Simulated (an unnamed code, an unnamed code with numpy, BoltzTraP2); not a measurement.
# LuInN2 (invented, CuAu-ordered zincblende type): |S| of holes against n = N_ionised, fitted and tested on a withheld row

System: LuInN2 (invented, CuAu-ordered zincblende type), 1 In, 1 Lu and 2 N in the cell, space group P-4m2. Cell as run: a = 3.587, b = 3.587, c = 4.945 Å, angles 90.0, 90.0, 90.0°, 4 atoms. From the study “What limits the mobility in LuInN2 (invented, CuAu-ordered zincblende type)”.

Method: DFT PBEsol, scalar-relativistic, plane waves, PAW (unnamed code). Settings shared by all rows: cutoff 420 eV. The relaxation-time mobilities include in-scattering, computed again from the inputs after a first pass without it. The continuum model cannot tell whether a carrier traps itself on a few atoms, as holes do in many halides and oxides. Two models stand side by side: the polaron model dresses the carrier and counts polar modes alone, while the relaxation-time model keeps the bare mass and adds acoustic and impurity scattering, so their mobilities need not agree. Hellwarth's formula also reads low where kT is well under the phonon energy, by about 3kT/2ħω. These are closed-form models on parabolic, isotropic bands, good for trends.

Parabolic valleys; elastic rates added, polar scattering with in-scattering (Rode's ladder).

Computed values, one withheld:

```csv
n = N_ionised (cm⁻³),|S| of holes (μV/K)
1.000e15,1132
1.000e16,934
1.000e17,740
1.000e18,?
1.000e19,367
1.000e20,178
```

Q: What |S| of holes should the row at n = N_ionised = 1.000e18 cm⁻³ hold? Fit a suitable law to the other rows.

**Law.** For a non-degenerate semiconductor the Seebeck coefficient moves by (k/e) ln 10 = 198 μV/K for each decade of carriers, a straight line in log10 n. Only rows with |S| over 200 μV/K (a picked bound, near the onset of degeneracy) and past any maximum of |S| are used. In symbols, S = c0 + c1 log10 n, with |S| of holes in μV/K.

**Fit.** Least squares on 4 rows: the means are 16.75 for log10 n and 793.25 for the value; the sums about the means are Sxx = 8.75 and Sxy = -1670.75. So c1 = Sxy/Sxx = -190.94 and c0 = 793.25 − c1 × 16.75 = 3991.54.

```csv
n = N_ionised (cm⁻³),log10 n,computed,fit,computed − fit
1.000e15,15,1132,1127.4,4.6
1.000e16,16,934,936.5,-2.5
1.000e17,17,740,745.6,-5.6
1.000e19,19,367,363.7,3.3
```

The slope is -191 μV/K a decade, 96 % of the non-degenerate 198.

**Prediction.** At n = N_ionised = 1.000e18 cm⁻³, log10 n = 18, so the law predicts 554.6 μV/K. The computed value is 552 μV/K, 2.6 below the prediction (0.5 % of it). The row lies between fitted rows, so this is an interpolation. The miss is smaller than the rms residual of the fit, 4.2.

Wall times in the study that this comes from, which may hold more runs than are used here (PBEsol, LuInN2, 4 atoms), all on 2 threads of Intel Xeon Platinum 8259CL at 2.50GHz (Skylake/Cascade Lake), shared host:

| program | run | k-mesh | cutoff | dense mesh | runs | wall time |
| --- | --- | --- | --- | --- | --- | --- |
| unnamed code | SCF | 6×6×4 | 420 eV | – | 3 | 3.9 to 7.2 s each |
| unnamed code | cell relaxation | 6×6×4 | 420 eV | – | 1 | 28 s |
| unnamed code | cell relaxation | 8×8×6 | 420 eV | – | 2 | 21 to 24 s each |
| unnamed code | SCF, dense-mesh levels and bands, from a saved state | 8×8×6 | 420 eV | 16×16×12 | 1 | 27 s |
| unnamed code | SCF and states at listed k-points, from a saved state | 8×8×6 | 420 eV | – | 1 | 15 s |
| BoltzTraP2 | BoltzTraP2 interpolation and integration | – | – | 16×16×12 | 1 | 5.6 s |
| unnamed code | relaxation of atoms and states at listed k-points | 6×6×4 | 420 eV | – | 6 | 8.1 to 31 s each |
| unnamed code | DFPT phonons | 8×8×6 | 420 eV | – | 1 | 3.9 min |

[Launcher and loader lines and one remark on files are left out of these logs.]

[Logs are printed without paths, hosts, clocks, repeated set-up lines and the standing remarks that a program may print on its own settings, such as how far it seeks lower states.]

[Hosts, paths, dates, database ids (printed as entryN), source tags and the programs' standing remarks are cut or masked in the printed files.]
